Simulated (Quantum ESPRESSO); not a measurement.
# Angle-resolved view of the (110) face of zinc-blende BN (18-atom slab), part 4 of 5

Aim: the bands that angle-resolved photoemission would see on the (110) face of zinc-blende BN (18-atom slab), and the vacuum level.

Quantum ESPRESSO 7.5; DFT, PBEsol, plane waves, ultrasoft GBRV pseudopotentials, scalar-relativistic.

So far, gap on the k-mesh (eV): step 2 (relaxation) 2.40; step 3 (self-consistent run) 2.40.

## (6) Bands by layer

The bands are solved at chosen points on the fixed potential, and their plane-wave coefficients give each state's share by layer.

The input, bands.in:

```
&control
  calculation = 'bands'
  prefix = 'pes'
  outdir = './tmp'
  pseudo_dir = './pp'
  verbosity = 'high'
/
&system
  ibrav = 0
  nat = 18
  ntyp = 2
  ecutwfc = 40.0
  ecutrho = 200.0
  occupations = 'smearing'
  nbnd = 50
  smearing = 'fd'
  degauss = 0.00147
/
&electrons
  conv_thr = 1.1e-07
  mixing_beta = 0.3
  electron_maxstep = 120
  mixing_mode = 'local-TF'
  diago_full_acc = .true.
/
ATOMIC_SPECIES
N 14.0070 n_pbesol_v1.2.uspp.F.UPF
B 10.8100 b_pbesol_v1.4.uspp.F.UPF
CELL_PARAMETERS angstrom
 2.556191030 0.000000000 0.000000000
 0.000000000 3.615001150 0.000000000
 0.000000000 0.000000000 24.524763950
ATOMIC_POSITIONS crystal
N 0.500000000 0.233975650 0.707589020
B 0.000000000 0.050227280 0.698932590
B 0.500000000 0.501847370 0.658088470
N 1.000000000 0.744371210 0.657111690
B 0.000000000 0.002179680 0.603456060
N 0.500000000 0.251076030 0.603866660
B 0.500000000 0.500000000 0.552114490
N 1.000000000 0.750000000 0.552114490
B 0.000000000 0.000000000 0.500000000
N 0.500000000 0.250000000 0.500000000
B 0.500000000 0.500000000 0.447885510
N 1.000000000 0.750000000 0.447885510
B 0.000000000 0.002179680 0.396543940
N 0.500000000 0.251076030 0.396133340
B 0.500000000 0.501847370 0.341911530
N 1.000000000 0.744371210 0.342888310
B 0.000000000 0.050227280 0.301067410
N 0.500000000 0.233975650 0.292410980
K_POINTS crystal
36
 0.50000000 0.00000000 0.00000000 1
 0.45000000 0.00000000 0.00000000 1
 0.40000000 0.00000000 0.00000000 1
 0.35000000 0.00000000 0.00000000 1
 0.30000000 0.00000000 0.00000000 1
 0.25000000 0.00000000 0.00000000 1
 ! [... 28 more points ...]
 0.50000000 0.12500000 0.00000000 1
 0.50000000 0.06250000 0.00000000 1
```

The run is started by

```
$ OMP_NUM_THREADS=1 mpirun -n 4 pw.x -nk 4 -in bands.in > bands.out
```

Output:

```text
[banner, memory and clock lines left out]
Program PWSCF v.7.5 starts

          URL

     Atomic positions and unit cell read from directory:
     ./tmp/pes.save/

     Message from routine setup:
     using ibrav=0 with symmetry is DISCOURAGED, use correct ibrav instead

     G-vector sticks info

     bravais-lattice index     =            0
     lattice parameter (alat)  =       4.8305  a.u.
     unit-cell volume          =    1529.3370 (a.u.)^3
     number of atoms/cell      =           18
     number of atomic types    =            2
     number of electrons       =        72.00
     number of Kohn-Sham states=           50
     kinetic-energy cutoff     =      40.0000  Ry
     charge density cutoff     =     200.0000  Ry
     Exchange-correlation= SLA  PW   PSX  PSC
                           (   1   4  10   8   0   0   0)

     celldm(1)=   4.830501  celldm(2)=   0.000000  celldm(3)=   0.000000
     celldm(4)=   0.000000  celldm(5)=   0.000000  celldm(6)=   0.000000

     crystal axes: (cart. coord. in units of alat)
               a(1) = (   1.000000   0.000000   0.000000 )
               a(2) = (   0.000000   1.414214   0.000000 )
               a(3) = (   0.000000   0.000000   9.594261 )

     reciprocal axes: (cart. coord. in units 2 pi/alat)
               b(1) = (  1.000000  0.000000  0.000000 )
               b(2) = (  0.000000  0.707107  0.000000 )
               b(3) = (  0.000000  0.000000  0.104229 )

     PseudoPot. # 1 for N  read from file:
     ./pp/n_pbesol_v1.2.uspp.F.UPF
     Pseudo is Ultrasoft + core correction, Zval =  5.0
     Generated by new atomic code, or converted to UPF format
     Using radial grid of  729 points,  4 beta functions with:
                l(1) =   0
                l(2) =   0
                l(3) =   1
                l(4) =   1
     Q(r) pseudized with  8 coefficients,  rinner =    0.900   0.900   0.900

     PseudoPot. # 2 for B  read from file:
     ./pp/b_pbesol_v1.4.uspp.F.UPF
     Pseudo is Ultrasoft + core correction, Zval =  3.0
     Generated by new atomic code, or converted to UPF format
     Using radial grid of  781 points,  4 beta functions with:
                l(1) =   0
                l(2) =   0
                l(3) =   1
                l(4) =   1
     Q(r) pseudized with  8 coefficients,  rinner =    1.100   1.100   1.100

     atomic species   valence    mass     pseudopotential
     N                 5.00    14.00700     N ( 1.00)
     B                 3.00    10.81000     B ( 1.00)

      4 Sym. Ops. (no inversion) found

                                    s                        frac. trans.

      isym =  1     identity

 cryst.   s( 1) = (     1          0          0      )
                  (     0          1          0      )
                  (     0          0          1      )

 cart.    s( 1) = (  1.0000000  0.0000000  0.0000000 )
                  (  0.0000000  1.0000000  0.0000000 )
                  (  0.0000000  0.0000000  1.0000000 )

      isym =  2     180 deg rotation - cart. axis [0,1,0]

 cryst.   s( 2) = (    -1          0          0      )
                  (     0          1          0      )
                  (     0          0         -1      )

 cart.    s( 2) = ( -1.0000000  0.0000000  0.0000000 )
                  (  0.0000000  1.0000000  0.0000000 )
                  (  0.0000000  0.0000000 -1.0000000 )

      isym =  3     inv. 180 deg rotation - cart. axis [0,0,1]

 cryst.   s( 3) = (     1          0          0      )
                  (     0          1          0      )
                  (     0          0         -1      )

 cart.    s( 3) = (  1.0000000  0.0000000  0.0000000 )
                  (  0.0000000  1.0000000  0.0000000 )
                  (  0.0000000  0.0000000 -1.0000000 )

      isym =  4     inv. 180 deg rotation - cart. axis [1,0,0]

 cryst.   s( 4) = (    -1          0          0      )
                  (     0          1          0      )
                  (     0          0          1      )

 cart.    s( 4) = ( -1.0000000  0.0000000  0.0000000 )
                  (  0.0000000  1.0000000  0.0000000 )
                  (  0.0000000  0.0000000  1.0000000 )

   Cartesian axes

     site n.     atom                  positions (alat units)
         1        N      tau(   1) = (   0.5000000   0.3308916   6.7887938  )
         2        B      tau(   2) = (   0.0000000   0.0710321   6.7057417  )
         3        B      tau(   3) = (   0.5000000   0.7097196   6.3138726  )
         4        N      tau(   4) = (   1.0000000   1.0527002   6.3045011  )
         5        B      tau(   5) = (   0.0000000   0.0030825   5.7897150  )
         6        N      tau(   6) = (   0.5000000   0.3550752   5.7936544  )
         7        B      tau(   7) = (   0.5000000   0.7071070   5.2971305  )
         8        N      tau(   8) = (   1.0000000   1.0606605   5.2971305  )
         9        B      tau(   9) = (   0.0000000   0.0000000   4.7971305  )
        10        N      tau(  10) = (   0.5000000   0.3535535   4.7971305  )
        11        B      tau(  11) = (   0.5000000   0.7071070   4.2971305  )
        12        N      tau(  12) = (   1.0000000   1.0606605   4.2971305  )
        13        B      tau(  13) = (   0.0000000   0.0030825   3.8045461  )
        14        N      tau(  14) = (   0.5000000   0.3550752   3.8006067  )
        15        B      tau(  15) = (   0.5000000   0.7097196   3.2803885  )
        16        N      tau(  16) = (   1.0000000   1.0527002   3.2897599  )
        17        B      tau(  17) = (   0.0000000   0.0710321   2.8885193  )
        18        N      tau(  18) = (   0.5000000   0.3308916   2.8054673  )

   Crystallographic axes

     site n.     atom                  positions (cryst. coord.)
         1        N      tau(   1) = (  0.5000000  0.2339757  0.7075890  )
         2        B      tau(   2) = (  0.0000000  0.0502273  0.6989326  )
         3        B      tau(   3) = (  0.5000000  0.5018474  0.6580885  )
         4        N      tau(   4) = (  1.0000000  0.7443712  0.6571117  )
         5        B      tau(   5) = (  0.0000000  0.0021797  0.6034561  )
         6        N      tau(   6) = (  0.5000000  0.2510760  0.6038667  )
         7        B      tau(   7) = (  0.5000000  0.5000000  0.5521145  )
         8        N      tau(   8) = (  1.0000000  0.7500000  0.5521145  )
         9        B      tau(   9) = (  0.0000000  0.0000000  0.5000000  )
        10        N      tau(  10) = (  0.5000000  0.2500000  0.5000000  )
        11        B      tau(  11) = (  0.5000000  0.5000000  0.4478855  )
        12        N      tau(  12) = (  1.0000000  0.7500000  0.4478855  )
        13        B      tau(  13) = (  0.0000000  0.0021797  0.3965439  )
[...]
k(    3) = (   0.4000000   0.0000000   0.0000000), wk =   0.0555556
        k(    4) = (   0.3500000   0.0000000   0.0000000), wk =   0.0555556
        k(    5) = (   0.3000000   0.0000000   0.0000000), wk =   0.0555556
        k(    6) = (   0.2500000   0.0000000   0.0000000), wk =   0.0555556
        k(    7) = (   0.2000000   0.0000000   0.0000000), wk =   0.0555556
        k(    8) = (   0.1500000   0.0000000   0.0000000), wk =   0.0555556
        k(    9) = (   0.1000000   0.0000000   0.0000000), wk =   0.0555556
        k(   10) = (   0.0500000   0.0000000   0.0000000), wk =   0.0555556
        k(   11) = (   0.0000000   0.0000000   0.0000000), wk =   0.0555556
        k(   12) = (   0.0000000   0.0441942   0.0000000), wk =   0.0555556
        k(   13) = (   0.0000000   0.0883883   0.0000000), wk =   0.0555556
        k(   14) = (   0.0000000   0.1325825   0.0000000), wk =   0.0555556
        k(   15) = (   0.0000000   0.1767766   0.0000000), wk =   0.0555556
        k(   16) = (   0.0000000   0.2209708   0.0000000), wk =   0.0555556
[...]
cryst. coord.
[...]
k(   29) = (   0.5000000   0.5000000   0.0000000), wk =   0.0555556
        k(   30) = (   0.5000000   0.4375000   0.0000000), wk =   0.0555556
        k(   31) = (   0.5000000   0.3750000   0.0000000), wk =   0.0555556
        k(   32) = (   0.5000000   0.3125000   0.0000000), wk =   0.0555556
        k(   33) = (   0.5000000   0.2500000   0.0000000), wk =   0.0555556
        k(   34) = (   0.5000000   0.1875000   0.0000000), wk =   0.0555556
        k(   35) = (   0.5000000   0.1250000   0.0000000), wk =   0.0555556
        k(   36) = (   0.5000000   0.0625000   0.0000000), wk =   0.0555556

     Dense  grid:    73019 G-vectors     FFT dimensions: (  24,  32, 216)

     Smooth grid:    52275 G-vectors     FFT dimensions: (  20,  27, 192)

     Dynamical RAM for                 wfc:       4.98 MB

     Dynamical RAM for     wfc (w. buffer):       4.98 MB

     Dynamical RAM for           str. fact:       2.23 MB

     Dynamical RAM for           local pot:       0.00 MB

     Dynamical RAM for          nlocal pot:      14.35 MB

     Dynamical RAM for                qrad:       0.65 MB

     Dynamical RAM for          rho,v,vnew:       7.14 MB

     Dynamical RAM for           G-vectors:       4.58 MB

     Dynamical RAM for          h,s,v(r/c):       0.46 MB

     Dynamical RAM for          <psi|beta>:       0.11 MB

     Dynamical RAM for                 psi:       9.97 MB

     Dynamical RAM for                hpsi:       9.97 MB

     Dynamical RAM for                spsi:       9.97 MB

     Dynamical RAM for      wfcinit/wfcrot:      10.03 MB

     Dynamical RAM for           addusdens:      15.32 MB

     The potential is recalculated from file :
     ./tmp/pes.save/charge-density

     negative rho (up, down):  4.661E-04 0.000E+00
     Starting wfcs are   72 randomized atomic wfcs

     Band Structure Calculation
     Davidson diagonalization with overlap

     Computing kpt #:     1  of     9 on this pool

     Computing kpt #:     2  of     9 on this pool

     Computing kpt #:     3  of     9 on this pool

     Computing kpt #:     4  of     9 on this pool

     Computing kpt #:     5  of     9 on this pool

     Computing kpt #:     6  of     9 on this pool

     Computing kpt #:     7  of     9 on this pool

     Computing kpt #:     8  of     9 on this pool

     Computing kpt #:     9  of     9 on this pool
     c_bands:  1 eigenvalues not converged

     ethr =  1.53E-10,  avg # of iterations = 68.8

     End of band structure calculation

          k = 0.5000 0.0000 0.0000 (  6522 PWs)   bands (ev):

   -15.0871 -14.9883 -14.7202 -14.5162 -14.1718 -13.8870 -13.5716 -12.9695
   -12.7710  -7.2331  -7.0179  -6.4930  -6.2409  -6.2268  -6.1452  -6.1081
    -6.1049  -5.9690  -4.4870  -4.4602  -4.1210  -4.0900  -3.8282  -3.7831
    -3.5882  -3.5617  -3.5525  -3.3007  -3.1458  -2.5044  -2.2501  -1.8925
    -1.3185  -1.2719   1.1774   1.2931   4.1457   4.2018   6.2482   6.7472
     7.7247   8.5525   9.6067  10.5249  10.7496  10.9040  11.6164  11.6598
    11.9622  12.0819

          k = 0.4500 0.0000 0.0000 (  6510 PWs)   bands (ev):

   -15.6473 -15.2043 -14.5695 -14.4237 -14.0615 -13.7537 -13.5642 -12.8668
   -12.8230  -7.1343  -7.0564  -6.6781  -6.5085  -6.4795  -6.2586  -5.6700
    -5.5409  -5.4745  -4.8299  -4.6797  -4.3950  -3.9827  -3.7322  -3.6944
    -3.5618  -3.5042  -3.4237  -3.2372  -3.1294  -2.5054  -2.2685  -1.8161
    -1.5911  -0.9621   1.1096   1.2278   4.3127   4.3519   6.3740   6.7473
     7.9006   8.4575   9.7646  10.3779  10.8184  10.9261  11.3770  11.6697
    12.1277  12.1681

          k = 0.4000 0.0000 0.0000 (  6508 PWs)   bands (ev):

   -16.2343 -15.7645 -15.0608 -14.1470 -13.8956 -13.5540 -13.3139 -12.8909
   -12.7507  -7.0066  -6.9735  -6.9055  -6.7363  -6.5356  -5.7993  -5.3783
    -5.1323  -5.0842  -4.7917  -4.7250  -4.6171  -4.1400  -4.0400  -3.9116
    -3.4331  -3.1955  -3.1790  -2.9818  -2.9239  -2.4985  -2.2945  -1.7949
[...]
11.6993  11.9822

          k = 0.3500 0.0000 0.0000 (  6498 PWs)   bands (ev):

[...]
11.4951  11.7632

          k = 0.3000 0.0000 0.0000 (  6530 PWs)   bands (ev):

[...]
11.4677  11.9507

          k = 0.2500 0.0000 0.0000 (  6556 PWs)   bands (ev):

[...]
11.2069  11.9520

          k = 0.2000 0.0000 0.0000 (  6544 PWs)   bands (ev):

[...]
11.1550  11.7578

          k = 0.1500 0.0000 0.0000 (  6518 PWs)   bands (ev):

[...]
10.9264  11.5598

          k = 0.1000 0.0000 0.0000 (  6515 PWs)   bands (ev):

[...]
10.6561  11.3219

          k = 0.0500 0.0000 0.0000 (  6505 PWs)   bands (ev):

[...]
10.7099  10.9263

          k = 0.0000 0.0000 0.0000 (  6501 PWs)   bands (ev):

[...]
10.7481  10.9504

          k = 0.0000 0.0442 0.0000 (  6517 PWs)   bands (ev):

[...]
10.7661  10.9335

          k = 0.0000 0.0884 0.0000 (  6508 PWs)   bands (ev):

[...]
10.8522  10.9178

          k = 0.0000 0.1326 0.0000 (  6506 PWs)   bands (ev):

[...]
11.0284  11.1535

          k = 0.0000 0.1768 0.0000 (  6506 PWs)   bands (ev):

[...]
11.3157  11.5243

          k = 0.0000 0.2210 0.0000 (  6514 PWs)   bands (ev):

[...]
11.5306  11.6562

[...]
k = 0.5000 0.3536 0.0000 (  6616 PWs)   bands (ev):

[...]
12.5575  12.5884

          k = 0.5000 0.3094 0.0000 (  6610 PWs)   bands (ev):

[...]
12.7285  12.7916

          k = 0.5000 0.2652 0.0000 (  6592 PWs)   bands (ev):

[...]
12.7840  12.8556

          k = 0.5000 0.2210 0.0000 (  6592 PWs)   bands (ev):

[...]
12.7291  12.8907

          k = 0.5000 0.1768 0.0000 (  6568 PWs)   bands (ev):

[...]
12.7264  12.8117

          k = 0.5000 0.1326 0.0000 (  6558 PWs)   bands (ev):

[...]
12.1543  12.5962

          k = 0.5000 0.0884 0.0000 (  6512 PWs)   bands (ev):

[...]
-1.2656  -1.2440   1.2340   1.3471   4.4357   4.4358   6.7658   7.0278
     8.0061   8.5523   9.5871  10.3937  11.1357  11.1653  11.6771  11.9252
    12.1008  12.2444

          k = 0.5000 0.0442 0.0000 (  6518 PWs)   bands (ev):

   -15.0688 -14.9703 -14.7026 -14.4995 -14.1560 -13.8726 -13.5586 -12.9591
   -12.7618  -7.2105  -7.0051  -6.5076  -6.5014  -6.4021  -6.3486  -6.2238
    -6.2084  -6.1362  -4.3297  -4.2876  -3.9888  -3.9209  -3.8846  -3.8283
    -3.6761  -3.5330  -3.5114  -3.2184  -3.0831  -2.4812  -2.2392  -1.8766
    -1.3046  -1.2640   1.1917   1.3070   4.2227   4.2617   6.3823   6.8143
     7.7938   8.5465   9.5887  10.4915  10.8511  11.0051  11.5842  11.7444
    12.0262  12.0982

     XML data file, pseudopotentials, collected wavefunctions

                                        0.00s GPU  (     621 calls)
```

Elapsed: 49 s, on 4 MPI ranks of Arm Neoverse V2, shared host.

A(k,E), total over k along the path and E. Zero: valence-band maximum.

Ten even steps from '0' (0.1 eV⁻¹) to '9' (9.4 eV⁻¹), each cell a mean:
```
0001100000000000000000000001112200000
0011000000000000000000000000000121000
0120000000000000000000000000000002210
2100000000000000000000000000000000122
0000000000000000000000000000000000000
0000000000000000000000000000000000000
0000000000000000000000000000000000000
0000000000000000000000000000000000000
0000000122322221111111122222222111000
2211112212322111222221111110001112222
0012211023233310000000000000000000000
0000011244444452100000000000000000000
0001111432222346532222211000000000000
0011012321112335899876554433221100000
2100124323332233589855544343444332222
2222334332222323456752232334333432222
2223353212112234553454224332334443222
2234453332334444411245322223222344222
3353532333433344100123411233332235533
7744433344443331122222432232223444667
6445222232222320110122242013221123676
4334432220011101000002223122222344234
```
Columns: k along the path (Å⁻¹) from 0 to 4.20 (not evenly spaced); rows upwards: E (eV) from -6.37 to 3.96.

A(k,E), top over k along the path and E. Zero: valence-band maximum.

Values in eV⁻¹, 12 rows by 16 columns, each cell a mean:
```
0.10 0.49 0.10 0.04 0.06 0.06 0.05 0.06 0.06 0.06 0.09 0.23 0.42 0.73 0.32 0.07
0.69 0.25 0.03 0.03 0.03 0.03 0.03 0.03 0.03 0.03 0.03 0.04 0.05 0.11 0.60 0.69
0.19 0.04 0.03 0.03 0.04 0.03 0.03 0.03 0.03 0.03 0.03 0.03 0.03 0.04 0.08 0.21
0.06 0.04 0.04 0.06 0.08 0.07 0.06 0.06 0.06 0.06 0.06 0.07 0.07 0.06 0.06 0.06
0.22 0.11 0.14 0.45 0.64 0.62 0.56 0.44 0.47 0.63 0.67 0.69 0.70 0.60 0.39 0.27
0.71 0.74 0.71 0.49 0.55 0.50 0.40 0.54 0.52 0.36 0.30 0.23 0.21 0.31 0.54 0.66
0.10 0.22 0.30 0.61 0.75 0.81 0.69 0.30 0.25 0.26 0.18 0.12 0.10 0.09 0.09 0.09
0.24 0.24 0.35 0.61 0.43 0.53 1.00 1.48 1.27 0.95 0.80 0.60 0.56 0.44 0.29 0.23
0.72 0.68 0.77 0.63 0.56 0.57 0.76 1.28 1.33 0.59 0.67 0.75 0.77 0.76 0.75 0.73
0.77 0.83 1.05 0.76 0.80 0.90 1.07 0.68 0.78 0.82 0.47 0.67 0.65 0.78 0.81 0.77
0.73 0.80 0.76 0.89 1.05 0.93 0.54 0.38 0.46 0.84 0.50 0.59 0.69 0.85 0.90 0.75
0.77 0.81 0.58 0.59 0.33 0.42 0.31 0.16 0.17 0.60 0.63 0.40 0.58 0.49 0.72 0.90
```
Columns: k along the path (Å⁻¹) from 0 to 4.20 (not evenly spaced); rows upwards: E (eV) from -6.37 to 3.96.

(Part 4 of 5 ends here.)

[Logs are printed without paths, hosts, clocks, repeated set-up lines and the standing remarks that a program may print on its own settings, such as how far it seeks lower states.]

[Hosts, paths, dates, database ids (printed as entryN), source tags and the programs' standing remarks are cut or masked in the printed files.]

[Maps of the electrostatic potential energy from the unnamed code leave out the sawtooth potential of an applied field or a dipole correction, so their vacuum need not be flat; work functions include it.]
